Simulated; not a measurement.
# ZrSe2 monolayer (1T): energy less the reference against strain, fitted and tested on a withheld row

System: ZrSe2 monolayer (1T), 1 Zr and 2 Se in the cell. From the study “ZrSe2 monolayer (1T) under uniaxial strain along a, the zigzag direction, with the width clamped”.

Method: DFT PBE, scalar-relativistic, plane waves, PAW; PAW set soft_1. Settings shared by all rows: cutoff 420 eV. The width is clamped, so the contraction across the strain that a free sheet shows is left out. The starting cell was built on a prototype and not taken from a measurement. Only the zone centre was solved, so an instability at another wavevector cannot show here.

Energies are extrapolated to zero smearing, and E0 is that at rest; the cell is clamped and the atoms are relaxed.

Computed values, one withheld:

```tsv
strain (%)	energy less the reference (meV/atom)
-3	7.99
-2	3.48
-1	0.86
0	0.00
1	0.81
2	3.20
3	7.07
4	?
5	18.91
```

**Question.** Choose a law, fit it, and give the withheld energy less the reference (strain = 4 %).

**Law.** Counted from rest, the energy starts with the square of the strain, and a cubic term holds the first anharmonic part. In symbols, E = c2 x² + c3 x³, x in %, with energy less the reference in meV/atom.

**Fit.** Least squares on 7 rows gives c2 = 0.83762 and c3 = -0.016321.

```tsv
strain (%)	computed	fit	computed − fit
-3	7.99	7.979	0.011
-2	3.48	3.481	-0.001
-1	0.86	0.854	0.006
1	0.81	0.821	-0.011
2	3.20	3.220	-0.020
3	7.07	7.098	-0.028
5	18.91	18.900	0.010
```

The cubic term is negative, so stretching costs less than compression of the same size.

**Prediction.** At strain = 4 % the law predicts 12.357 meV/atom. The computed value is 12.33 meV/atom, 0.027 below the prediction. The row lies between fitted rows, so this is an interpolation. The miss is 1.8 times the rms residual of the fit, 0.015.

Measured cost of this study's runs, whether or not they are used above (PBE, ZrSe2, 3 atoms, cutoff 420 eV), all on 4 threads of AMD EPYC 9R45 (Zen 5), shared host:

| run | k-mesh | runs | wall time |
| --- | --- | --- | --- |
| cell relaxation | 6×6×1 | 1 | 3.9 s |
| cell relaxation | 12×12×1 | 2 | 6.1 to 7 s each |
| DFPT phonons | 12×12×1 | 9 | 36 to 58 s each |
| relaxation of atoms | 12×12×1 | 8 | 9.7 to 12 s each |

[Logs are printed without paths, hosts, clocks, repeated set-up lines and the standing remarks that a program may print on its own settings, such as how far it seeks lower states.]

[Hosts, paths, dates, database ids (printed as entryN), source tags and the programs' standing remarks are cut or masked in the printed files.]
